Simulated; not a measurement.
# Current against voltage: C4, between Au atomic chains, part 2 of 3

Wanted: I(V), the voltage drop and T(E, V).

DFT PBE, plane waves, PAW; relaxation of a junction, electrodes held but for their tips (the session's first sound run).

So far. Step 2 (Relaxation of the scattering region): The largest force component on a free atom ends at 0.023 eV/Å, under the limit of 0.07. The apex atoms end 7.67 Å apart, and their nearest bridge atoms lie at 1.91 Å (Au–C) and 1.91 Å (Au–C).

### Step 3. The sweep under bias

This step: DFT PBE, plane waves, PAW; current against voltage, self-consistent under bias.

Vacuum beyond both ends lets the two leads hold different Fermi levels, and the density is solved anew at each bias. Each lead has 16 atoms, since a wire screens slowly.

input.yaml

```yaml
crystal:
  lattice:
    - [6.0, 0.0, 0.0]
    - [0.0, 6.0, 0.0]
    - [0.0, 0.0, 99.858]
  atoms:
    - { symbol: Au, position: [0.5, 0.5, 2.0e-10] }
    - { symbol: Au, position: [0.5, 0.5, 0.0260369727] }
    - { symbol: Au, position: [0.5, 0.5, 0.0520739452] }
    - { symbol: Au, position: [0.5, 0.5, 0.0781109177] }
    - { symbol: Au, position: [0.5, 0.5, 0.1041478902] }
    - { symbol: Au, position: [0.5, 0.5, 0.1301848627] }
    - { symbol: Au, position: [0.5, 0.5, 0.1562218352] }
    - { symbol: Au, position: [0.5, 0.5, 0.1822588077] }
    - { symbol: Au, position: [0.5, 0.5, 0.2082957802] }
    - { symbol: Au, position: [0.5, 0.5, 0.2343327527] }
    - { symbol: Au, position: [0.5, 0.5, 0.2603697252] }
    - { symbol: Au, position: [0.5, 0.5, 0.2864066977] }
    - { symbol: Au, position: [0.5, 0.5, 0.3124436702] }
    - { symbol: Au, position: [0.5, 0.5, 0.3384806427] }
    - { symbol: Au, position: [0.5, 0.5, 0.3652388405] }
    - { symbol: Au, position: [0.5, 0.5, 0.3914774222] }
    - { symbol: C, position: [0.5, 0.5, 0.4106208484] }
    - { symbol: C, position: [0.5, 0.5, 0.4232393787] }
    - { symbol: C, position: [0.5, 0.5, 0.4365615387] }
    - { symbol: C, position: [0.5, 0.5, 0.449180069] }
    - { symbol: Au, position: [0.5, 0.5, 0.4683234953] }
    - { symbol: Au, position: [0.5, 0.5, 0.4945620769] }
    - { symbol: Au, position: [0.5, 0.5, 0.5213202747] }
    - { symbol: Au, position: [0.5, 0.5, 0.5473572472] }
    - { symbol: Au, position: [0.5, 0.5, 0.5733942197] }
    - { symbol: Au, position: [0.5, 0.5, 0.5994311922] }
    - { symbol: Au, position: [0.5, 0.5, 0.6254681647] }
    - { symbol: Au, position: [0.5, 0.5, 0.6515051372] }
    - { symbol: Au, position: [0.5, 0.5, 0.6775421097] }
    - { symbol: Au, position: [0.5, 0.5, 0.7035790822] }
    - { symbol: Au, position: [0.5, 0.5, 0.7296160547] }
    - { symbol: Au, position: [0.5, 0.5, 0.7556530272] }
    - { symbol: Au, position: [0.5, 0.5, 0.7816899997] }
    - { symbol: Au, position: [0.5, 0.5, 0.8077269722] }
    - { symbol: Au, position: [0.5, 0.5, 0.8337639447] }
    - { symbol: Au, position: [0.5, 0.5, 0.8598009172] }
kpoints:
  mp_grid: { grid: [1, 1, 1] }
scf:
  occupations: { method: fermi_dirac, width: 0.1 }
hamiltonian:
  xc: pbe
output:
  current_voltage:
    leads: [[9, 10], [25, 26]]
    bias: [0.3, 0.6, 1.0, 1.5]
    electrode_ends: [15, 20]
    kmesh: [1, 1]
  write_potential: true
  write_density: true
  volumetric_format: npy
basis:
  ecutwfc: "340 eV"
```

Command:

```sh
> dft run input.yaml --threads 4 --pin off --max-ram 16384MiB --backend cpu --events-out ev --progress --plain --runs-dir out
```

Numbers of over 12 decimals in the logs are rounded to 6 here.

Log:

```text
[...]
Crystal: 36 atoms, lattice volume = 3594.888 Å³
Basis set: ecut = 340 eV, 50953 PW (Γ)
Bands: 375, of which v1, the nominal top of the filled ones, is band 312 counted from 1 (311 counted from 0)
Symmetry: 16 space group operations
[...]
k-points: 1
[...]
SCF iter   1: F=—  HF=-421732.663728 eV  |F-HF|=—  |Δ(HF+E_count)|=         —  Δρ=4.39e-3  dr2=2.66e1  ethr=1.77e-3  ⟨swp⟩=9.0  Hψ=1770  notcnv=0  defer=8
[...]
SCF iter  15: F=-421732.324820 eV  HF=-421732.324820 eV  |F-HF|=9.49e-9  |Δ(HF+E_count)|=   3.60e-8  Δρ=6.03e-7  dr2=3.36e-8  ethr=1.60e-11  ⟨swp⟩=16.0  Hψ=1546  notcnv=0
[...]
SCF 1 converged in 15 iterations: F = -421732.324820 eV  dr2 = 3.36e-8
[...]
bias +0 V, iteration  1: dr2 3.21e2 eV, mean Fermi level -2.2286 eV
bias +0 V, iteration  2: dr2 6.07e1 eV, mean Fermi level -2.3799 eV
bias +0 V, iteration  3: dr2 3.40e1 eV, mean Fermi level -2.2864 eV
bias +0 V, iteration  4: dr2 1.19e1 eV, mean Fermi level -2.2866 eV
bias +0 V, iteration  5: dr2 1.64e1 eV, mean Fermi level -2.3154 eV
bias +0 V, iteration  6: dr2 9.41e0 eV, mean Fermi level -2.3423 eV
bias +0 V, iteration  7: dr2 7.55e0 eV, mean Fermi level -2.3235 eV
bias +0 V, iteration  8: dr2 2.29e-1 eV, mean Fermi level -2.3116 eV
bias +0 V, iteration  9: dr2 1.77e-1 eV, mean Fermi level -2.3128 eV
bias +0 V, iteration 10: dr2 4.14e-2 eV, mean Fermi level -2.3202 eV
bias +0 V, iteration 11: dr2 1.33e-1 eV, mean Fermi level -2.3206 eV
bias +0 V, iteration 12: dr2 4.98e-2 eV, mean Fermi level -2.3207 eV
bias +0 V, iteration 13: dr2 1.63e-2 eV, mean Fermi level -2.3193 eV
bias +0 V, iteration 14: dr2 2.54e-2 eV, mean Fermi level -2.3190 eV
bias +0 V, iteration 15: dr2 1.71e-3 eV, mean Fermi level -2.3193 eV
bias +0 V, iteration 16: dr2 1.66e-2 eV, mean Fermi level -2.3182 eV
bias +0 V, iteration 17: dr2 1.35e-3 eV, mean Fermi level -2.3180 eV
bias +0 V, iteration 18: dr2 7.30e-3 eV, mean Fermi level -2.3178 eV
bias +0 V, iteration 19: dr2 5.77e-3 eV, mean Fermi level -2.3179 eV
bias +0 V, iteration 20: dr2 4.24e-4 eV, mean Fermi level -2.3181 eV
bias +0 V, iteration 21: dr2 1.94e-3 eV, mean Fermi level -2.3177 eV
bias +0 V, iteration 22: dr2 4.11e-4 eV, mean Fermi level -2.3179 eV
bias +0 V, iteration 23: dr2 1.86e-3 eV, mean Fermi level -2.3178 eV
bias +0 V, iteration 24: dr2 1.29e-3 eV, mean Fermi level -2.3179 eV
bias +0 V, iteration 25: dr2 7.64e-4 eV, mean Fermi level -2.3179 eV
bias +0 V, iteration 26: dr2 4.37e-4 eV, mean Fermi level -2.3179 eV
bias +0 V, iteration 27: dr2 2.78e-5 eV, mean Fermi level -2.3179 eV
bias +0 V, iteration 28: dr2 1.43e-4 eV, mean Fermi level -2.3179 eV
bias +0 V, iteration 29: dr2 9.08e-6 eV, mean Fermi level -2.3180 eV
bias +0 V, iteration 30: dr2 3.24e-5 eV, mean Fermi level -2.3180 eV
bias +0 V, iteration 31: dr2 4.49e-5 eV, mean Fermi level -2.3180 eV
bias +0 V, iteration 32: dr2 2.20e-5 eV, mean Fermi level -2.3180 eV
bias +0 V, iteration 33: dr2 8.84e-6 eV, mean Fermi level -2.3180 eV
bias +0 V, iteration 34: dr2 1.25e-6 eV, mean Fermi level -2.3180 eV
bias +0 V, iteration 35: dr2 5.90e-6 eV, mean Fermi level -2.3180 eV
bias +0 V, iteration 36: dr2 1.22e-6 eV, mean Fermi level -2.3180 eV
bias +0 V, iteration 37: dr2 5.40e-6 eV, mean Fermi level -2.3181 eV
bias +0 V, iteration 38: dr2 2.40e-6 eV, mean Fermi level -2.3181 eV
bias +0 V, iteration 39: dr2 1.86e-6 eV, mean Fermi level -2.3181 eV
bias +0 V, iteration 40: dr2 5.17e-7 eV, mean Fermi level -2.3180 eV
bias +0 V, iteration 41: dr2 5.79e-7 eV, mean Fermi level -2.3180 eV
bias +0 V, iteration 42: dr2 5.51e-8 eV, mean Fermi level -2.3180 eV
bias +0.3 V, iteration  1: dr2 6.01e1 eV, mean Fermi level -2.2479 eV
bias +0.3 V, iteration  2: dr2 4.73e0 eV, mean Fermi level -2.2706 eV
bias +0.3 V, iteration  3: dr2 4.47e0 eV, mean Fermi level -2.2818 eV
bias +0.3 V, iteration  4: dr2 1.35e0 eV, mean Fermi level -2.2945 eV
bias +0.3 V, iteration  5: dr2 1.60e0 eV, mean Fermi level -2.3083 eV
bias +0.3 V, iteration  6: dr2 4.14e0 eV, mean Fermi level -2.3162 eV
bias +0.3 V, iteration  7: dr2 4.62e0 eV, mean Fermi level -2.3173 eV
bias +0.3 V, iteration  8: dr2 8.44e0 eV, mean Fermi level -2.3263 eV
bias +0.3 V, iteration  9: dr2 5.31e0 eV, mean Fermi level -2.3306 eV
bias +0.3 V, iteration 10: dr2 4.11e0 eV, mean Fermi level -2.3332 eV
bias +0.3 V, iteration 11: dr2 3.24e0 eV, mean Fermi level -2.3253 eV
bias +0.3 V, iteration 12: dr2 1.25e1 eV, mean Fermi level -2.3090 eV
bias +0.3 V, iteration 13: dr2 7.22e0 eV, mean Fermi level -2.3399 eV
bias +0.3 V, iteration 14: dr2 1.10e1 eV, mean Fermi level -2.3351 eV
bias +0.3 V, iteration 15: dr2 6.64e0 eV, mean Fermi level -2.3247 eV
bias +0.3 V, iteration 16: dr2 7.48e0 eV, mean Fermi level -2.3319 eV
bias +0.3 V, iteration 17: dr2 7.85e0 eV, mean Fermi level -2.3339 eV
bias +0.3 V, iteration 18: dr2 8.81e0 eV, mean Fermi level -2.3352 eV
bias +0.3 V, iteration 19: dr2 9.52e0 eV, mean Fermi level -2.3335 eV
bias +0.3 V, iteration 20: dr2 8.61e0 eV, mean Fermi level -2.3360 eV
bias +0.3 V, iteration 21: dr2 8.60e0 eV, mean Fermi level -2.3301 eV
bias +0.3 V, iteration 22: dr2 1.76e0 eV, mean Fermi level -2.3242 eV
bias +0.3 V, iteration 23: dr2 5.44e0 eV, mean Fermi level -2.3350 eV
bias +0.3 V, iteration 24: dr2 3.50e0 eV, mean Fermi level -2.3354 eV
bias +0.3 V, iteration 25: dr2 9.67e-1 eV, mean Fermi level -2.3280 eV
bias +0.3 V, iteration 26: dr2 8.73e0 eV, mean Fermi level -2.3383 eV
bias +0.3 V, iteration 27: dr2 1.31e-1 eV, mean Fermi level -2.3304 eV
bias +0.3 V, iteration 28: dr2 2.14e-1 eV, mean Fermi level -2.3274 eV
bias +0.3 V, iteration 29: dr2 1.49e-2 eV, mean Fermi level -2.3307 eV
bias +0.3 V, iteration 30: dr2 2.72e-2 eV, mean Fermi level -2.3335 eV
bias +0.3 V, iteration 31: dr2 2.00e-2 eV, mean Fermi level -2.3326 eV
bias +0.3 V, iteration 32: dr2 1.61e-2 eV, mean Fermi level -2.3316 eV
bias +0.3 V, iteration 33: dr2 2.20e-3 eV, mean Fermi level -2.3318 eV
bias +0.3 V, iteration 34: dr2 3.24e-3 eV, mean Fermi level -2.3316 eV
bias +0.3 V, iteration 35: dr2 3.93e-4 eV, mean Fermi level -2.3320 eV
bias +0.3 V, iteration 36: dr2 7.65e-4 eV, mean Fermi level -2.3324 eV
bias +0.3 V, iteration 37: dr2 2.48e-4 eV, mean Fermi level -2.3323 eV
bias +0.3 V, iteration 38: dr2 4.47e-4 eV, mean Fermi level -2.3322 eV
bias +0.3 V, iteration 39: dr2 2.27e-4 eV, mean Fermi level -2.3321 eV
bias +0.3 V, iteration 40: dr2 9.26e-5 eV, mean Fermi level -2.3321 eV
bias +0.3 V, iteration 41: dr2 2.21e-5 eV, mean Fermi level -2.3322 eV
bias +0.3 V, iteration 42: dr2 3.12e-5 eV, mean Fermi level -2.3322 eV
bias +0.3 V, iteration 43: dr2 1.59e-5 eV, mean Fermi level -2.3321 eV
bias +0.3 V, iteration 44: dr2 7.68e-6 eV, mean Fermi level -2.3321 eV
bias +0.3 V, iteration 45: dr2 9.32e-6 eV, mean Fermi level -2.3322 eV
bias +0.3 V, iteration 46: dr2 5.21e-6 eV, mean Fermi level -2.3322 eV
bias +0.3 V, iteration 47: dr2 3.99e-6 eV, mean Fermi level -2.3322 eV
bias +0.3 V, iteration 48: dr2 1.57e-6 eV, mean Fermi level -2.3322 eV
bias +0.3 V, iteration 49: dr2 1.34e-6 eV, mean Fermi level -2.3322 eV
bias +0.3 V, iteration 50: dr2 4.50e-7 eV, mean Fermi level -2.3322 eV
bias +0.3 V, iteration 51: dr2 1.58e-7 eV, mean Fermi level -2.3322 eV
bias +0.3 V, iteration 52: dr2 1.52e-7 eV, mean Fermi level -2.3322 eV
bias +0.3 V, iteration 53: dr2 1.31e-7 eV, mean Fermi level -2.3322 eV
bias +0.3 V, iteration 54: dr2 1.29e-7 eV, mean Fermi level -2.3322 eV
bias +0.3 V, iteration 55: dr2 4.33e-8 eV, mean Fermi level -2.3322 eV
bias +0.6 V, iteration  1: dr2 7.45e0 eV, mean Fermi level -2.3363 eV
bias +0.6 V, iteration  2: dr2 3.42e0 eV, mean Fermi level -2.3530 eV
bias +0.6 V, iteration  3: dr2 1.03e0 eV, mean Fermi level -2.3524 eV
bias +0.6 V, iteration  4: dr2 6.95e-1 eV, mean Fermi level -2.3525 eV
bias +0.6 V, iteration  5: dr2 7.44e-1 eV, mean Fermi level -2.3469 eV
bias +0.6 V, iteration  6: dr2 2.06e-1 eV, mean Fermi level -2.3483 eV
bias +0.6 V, iteration  7: dr2 1.13e-1 eV, mean Fermi level -2.3485 eV
bias +0.6 V, iteration  8: dr2 2.44e-2 eV, mean Fermi level -2.3468 eV
bias +0.6 V, iteration  9: dr2 4.64e-2 eV, mean Fermi level -2.3447 eV
bias +0.6 V, iteration 10: dr2 2.03e-2 eV, mean Fermi level -2.3455 eV
bias +0.6 V, iteration 11: dr2 5.11e-3 eV, mean Fermi level -2.3467 eV
bias +0.6 V, iteration 12: dr2 1.14e-3 eV, mean Fermi level -2.3465 eV
bias +0.6 V, iteration 13: dr2 7.88e-4 eV, mean Fermi level -2.3462 eV
bias +0.6 V, iteration 14: dr2 7.67e-4 eV, mean Fermi level -2.3460 eV
bias +0.6 V, iteration 15: dr2 3.46e-4 eV, mean Fermi level -2.3462 eV
bias +0.6 V, iteration 16: dr2 1.46e-4 eV, mean Fermi level -2.3461 eV
bias +0.6 V, iteration 17: dr2 1.31e-4 eV, mean Fermi level -2.3462 eV
bias +0.6 V, iteration 18: dr2 5.05e-5 eV, mean Fermi level -2.3463 eV
bias +0.6 V, iteration 19: dr2 1.12e-4 eV, mean Fermi level -2.3463 eV
bias +0.6 V, iteration 20: dr2 3.16e-5 eV, mean Fermi level -2.3463 eV
bias +0.6 V, iteration 21: dr2 2.86e-5 eV, mean Fermi level -2.3463 eV
bias +0.6 V, iteration 22: dr2 2.05e-5 eV, mean Fermi level -2.3463 eV
bias +0.6 V, iteration 23: dr2 1.23e-5 eV, mean Fermi level -2.3463 eV
bias +0.6 V, iteration 24: dr2 2.29e-5 eV, mean Fermi level -2.3463 eV
bias +0.6 V, iteration 25: dr2 1.82e-5 eV, mean Fermi level -2.3463 eV
bias +0.6 V, iteration 26: dr2 3.02e-6 eV, mean Fermi level -2.3463 eV
bias +0.6 V, iteration 27: dr2 1.16e-6 eV, mean Fermi level -2.3463 eV
bias +0.6 V, iteration 28: dr2 1.72e-6 eV, mean Fermi level -2.3463 eV
bias +0.6 V, iteration 29: dr2 1.25e-6 eV, mean Fermi level -2.3463 eV
bias +0.6 V, iteration 30: dr2 8.71e-7 eV, mean Fermi level -2.3463 eV
bias +0.6 V, iteration 31: dr2 4.67e-7 eV, mean Fermi level -2.3463 eV
bias +0.6 V, iteration 32: dr2 6.09e-7 eV, mean Fermi level -2.3463 eV
bias +0.6 V, iteration 33: dr2 4.63e-7 eV, mean Fermi level -2.3463 eV
bias +0.6 V, iteration 34: dr2 6.10e-7 eV, mean Fermi level -2.3463 eV
bias +0.6 V, iteration 35: dr2 6.80e-8 eV, mean Fermi level -2.3463 eV
bias +1 V, iteration  1: dr2 2.87e0 eV, mean Fermi level -2.3521 eV
bias +1 V, iteration  2: dr2 1.54e0 eV, mean Fermi level -2.3664 eV
bias +1 V, iteration  3: dr2 1.84e-1 eV, mean Fermi level -2.3640 eV
bias +1 V, iteration  4: dr2 1.82e-1 eV, mean Fermi level -2.3619 eV
bias +1 V, iteration  5: dr2 1.00e-1 eV, mean Fermi level -2.3626 eV
bias +1 V, iteration  6: dr2 1.72e-2 eV, mean Fermi level -2.3622 eV
bias +1 V, iteration  7: dr2 2.05e-2 eV, mean Fermi level -2.3617 eV
bias +1 V, iteration  8: dr2 3.39e-3 eV, mean Fermi level -2.3623 eV
bias +1 V, iteration  9: dr2 7.24e-3 eV, mean Fermi level -2.3628 eV
bias +1 V, iteration 10: dr2 2.10e-3 eV, mean Fermi level -2.3617 eV
bias +1 V, iteration 11: dr2 1.33e-3 eV, mean Fermi level -2.3619 eV
bias +1 V, iteration 12: dr2 3.24e-4 eV, mean Fermi level -2.3618 eV
bias +1 V, iteration 13: dr2 9.29e-4 eV, mean Fermi level -2.3618 eV
bias +1 V, iteration 14: dr2 2.84e-4 eV, mean Fermi level -2.3617 eV
bias +1 V, iteration 15: dr2 1.31e-4 eV, mean Fermi level -2.3617 eV
bias +1 V, iteration 16: dr2 1.66e-4 eV, mean Fermi level -2.3617 eV
bias +1 V, iteration 17: dr2 8.87e-5 eV, mean Fermi level -2.3618 eV
bias +1 V, iteration 18: dr2 7.03e-5 eV, mean Fermi level -2.3617 eV
bias +1 V, iteration 19: dr2 1.42e-5 eV, mean Fermi level -2.3617 eV
bias +1 V, iteration 20: dr2 6.66e-6 eV, mean Fermi level -2.3617 eV
bias +1 V, iteration 21: dr2 5.55e-6 eV, mean Fermi level -2.3617 eV
bias +1 V, iteration 22: dr2 4.65e-6 eV, mean Fermi level -2.3617 eV
bias +1 V, iteration 23: dr2 2.50e-6 eV, mean Fermi level -2.3617 eV
bias +1 V, iteration 24: dr2 2.77e-6 eV, mean Fermi level -2.3617 eV
bias +1 V, iteration 25: dr2 6.06e-7 eV, mean Fermi level -2.3617 eV
bias +1 V, iteration 26: dr2 1.51e-6 eV, mean Fermi level -2.3617 eV
bias +1 V, iteration 27: dr2 3.53e-7 eV, mean Fermi level -2.3617 eV
bias +1 V, iteration 28: dr2 3.58e-7 eV, mean Fermi level -2.3617 eV
bias +1 V, iteration 29: dr2 2.89e-7 eV, mean Fermi level -2.3617 eV
bias +1 V, iteration 30: dr2 1.63e-7 eV, mean Fermi level -2.3617 eV
bias +1 V, iteration 31: dr2 1.18e-7 eV, mean Fermi level -2.3617 eV
bias +1 V, iteration 32: dr2 3.18e-8 eV, mean Fermi level -2.3617 eV
bias +1.5 V, iteration  1: dr2 4.52e0 eV, mean Fermi level -2.3698 eV
bias +1.5 V, iteration  2: dr2 4.45e0 eV, mean Fermi level -2.3886 eV
bias +1.5 V, iteration  3: dr2 2.45e0 eV, mean Fermi level -2.3754 eV
bias +1.5 V, iteration  4: dr2 3.78e-1 eV, mean Fermi level -2.3824 eV
bias +1.5 V, iteration  5: dr2 7.02e-2 eV, mean Fermi level -2.3830 eV
bias +1.5 V, iteration  6: dr2 1.20e-1 eV, mean Fermi level -2.3807 eV
bias +1.5 V, iteration  7: dr2 7.38e-2 eV, mean Fermi level -2.3806 eV
bias +1.5 V, iteration  8: dr2 6.42e-3 eV, mean Fermi level -2.3805 eV
bias +1.5 V, iteration  9: dr2 2.12e-3 eV, mean Fermi level -2.3800 eV
bias +1.5 V, iteration 10: dr2 9.56e-4 eV, mean Fermi level -2.3800 eV
bias +1.5 V, iteration 11: dr2 2.38e-4 eV, mean Fermi level -2.3800 eV
bias +1.5 V, iteration 12: dr2 5.92e-4 eV, mean Fermi level -2.3800 eV
bias +1.5 V, iteration 13: dr2 1.36e-4 eV, mean Fermi level -2.3799 eV
bias +1.5 V, iteration 14: dr2 1.15e-4 eV, mean Fermi level -2.3798 eV
bias +1.5 V, iteration 15: dr2 2.24e-4 eV, mean Fermi level -2.3799 eV
bias +1.5 V, iteration 16: dr2 4.54e-4 eV, mean Fermi level -2.3799 eV
bias +1.5 V, iteration 17: dr2 4.54e-4 eV, mean Fermi level -2.3799 eV
bias +1.5 V, iteration 18: dr2 2.84e-5 eV, mean Fermi level -2.3799 eV
bias +1.5 V, iteration 19: dr2 5.26e-5 eV, mean Fermi level -2.3799 eV
bias +1.5 V, iteration 20: dr2 1.58e-5 eV, mean Fermi level -2.3800 eV
bias +1.5 V, iteration 21: dr2 1.17e-5 eV, mean Fermi level -2.3800 eV
bias +1.5 V, iteration 22: dr2 4.21e-6 eV, mean Fermi level -2.3800 eV
bias +1.5 V, iteration 23: dr2 1.82e-5 eV, mean Fermi level -2.3800 eV
bias +1.5 V, iteration 24: dr2 4.20e-6 eV, mean Fermi level -2.3800 eV
bias +1.5 V, iteration 25: dr2 3.72e-6 eV, mean Fermi level -2.3800 eV
bias +1.5 V, iteration 26: dr2 1.26e-6 eV, mean Fermi level -2.3800 eV
bias +1.5 V, iteration 27: dr2 1.33e-6 eV, mean Fermi level -2.3800 eV
bias +1.5 V, iteration 28: dr2 2.15e-6 eV, mean Fermi level -2.3800 eV
bias +1.5 V, iteration 29: dr2 9.73e-7 eV, mean Fermi level -2.3800 eV
bias +1.5 V, iteration 30: dr2 6.13e-7 eV, mean Fermi level -2.3800 eV
bias +1.5 V, iteration 31: dr2 3.53e-7 eV, mean Fermi level -2.3800 eV
bias +1.5 V, iteration 32: dr2 1.44e-7 eV, mean Fermi level -2.3800 eV
bias +1.5 V, iteration 33: dr2 1.01e-7 eV, mean Fermi level -2.3800 eV
bias +1.5 V, iteration 34: dr2 7.69e-8 eV, mean Fermi level -2.3800 eV
transmission: 8 of 69 steps passed
transmission: 14 of 69 steps passed
[...]
transmission: 69 of 69 steps passed
WARN: The output density's exchange-correlation potential varies sharply where the density is thin. Do not read a vacuum level from v_tot or v_xc, or from such a field of the output density. On a cell that repeats whose density bears no net charge and no dipole along the vacuum's axis use v_es (v_loc + v_h of the components); under efield.dipole_correction with no amplitude use v_es + v_field, which holds any externa [...]
SCF converged after 15 iterations
Free energy (F): -421732.324820 eV
[...]
Internal energy: -421730.730788 eV  (E = F + TS)
E sigma→0 (E₀):  -421731.527804 eV
Entropy (-TS):   -1.594033 eV (-44.279 meV/atom)
Fermi energy:    -2.456516 eV
[...]
--- Band table (eV) ---
  k-point 0: bands = [... 308 lower, -2.6110, -2.6019, -2.6019, -2.5199, -2.5199, -2.4887, -2.4835, -2.1151, ... 59 higher]
--- Current–voltage curve ---
  leads      : [9, 10] from 0.00 to 33.80 and [25, 26] from 52.06 to 85.86 Å, reservoirs outside 21.51 and 64.35
  electrodes : end at 39.09 and 46.77 Å
  density    : 413 bands, filled at a thermal energy of 2.585e-2 eV; current at 300 K
  bias (V)   current (A)   every other point   every other energy   edges, levels   drop (V)   electrons moved   misfit (meV)   iterations
        +0      0.0000e0                   -             0.0000e0        0.0000e0     +0.000            0.00e0          373.0   42
      +0.3     1.9198e-7                   -            1.9386e-7      8.9168e-12     +0.296           2.78e-3          382.1   55
[...]
+1     3.0855e-7                   -            2.9957e-7      5.7763e-10     +0.997           1.44e-2          389.5   32
[...]
At 0 V the conductance is 3.4872e-5 S, 9.6867e13 S/m².
```

Elapsed: 15 min, on 4 threads of Intel Xeon Platinum 8488C (Sapphire Rapids), shared host; peak memory 5.3 GiB; 55 min of CPU time.

Numbers from this step:

```
conductance at zero bias    : 0.4501 G₀
current at the highest bias : 0.6466 μA
largest misfit of the leads : 391.6 meV
```

Cell area 36.000 Å^2. Table of current through one cell by bias:

```
bias (V)  current through one cell (μA)
   0.000                              0
   0.300                          0.192
   0.600                          0.198
   1.000                          0.309
   1.500                          0.647
```

Bias 0 V. Transmission and channels at 0 V against energy, zero at the mean Fermi level:

```
energy (eV)  transmission  channels, lower lead  channels, upper lead
     -0.259         0.176                     4                     4
     -0.233         0.179                     4                     4
     -0.207         0.190                     4                     4
     -0.181         0.217                     4                     4
     -0.155         0.270                     3                     3
     -0.129         0.384                     3                     3
     -0.103         0.654                     3                     3
     -0.078          1.33                     3                     3
     -0.052          2.00                     3                     3
     -0.026          1.24                     3                     3
      0.000       0.00346                     1                     1
      0.026       0.00320                     1                     1
      0.052       0.00295                     1                     1
      0.078       0.00272                     1                     1
      0.103       0.00250                     1                     1
      0.129       0.00231                     1                     1
      0.155       0.00214                     1                     1
      0.181       0.00199                     1                     1
      0.207       0.00185                     1                     1
      0.233       0.00173                     1                     1
      0.259       0.00162                     1                     1
```

(Part 2 of 3 ends here.)

[Logs are printed without paths, hosts, clocks, repeated set-up lines and the standing remarks that a program may print on its own settings, such as how far it seeks lower states.]

[Hosts, paths, dates, database ids (printed as entryN), source tags and the programs' standing remarks are cut or masked in the printed files.]
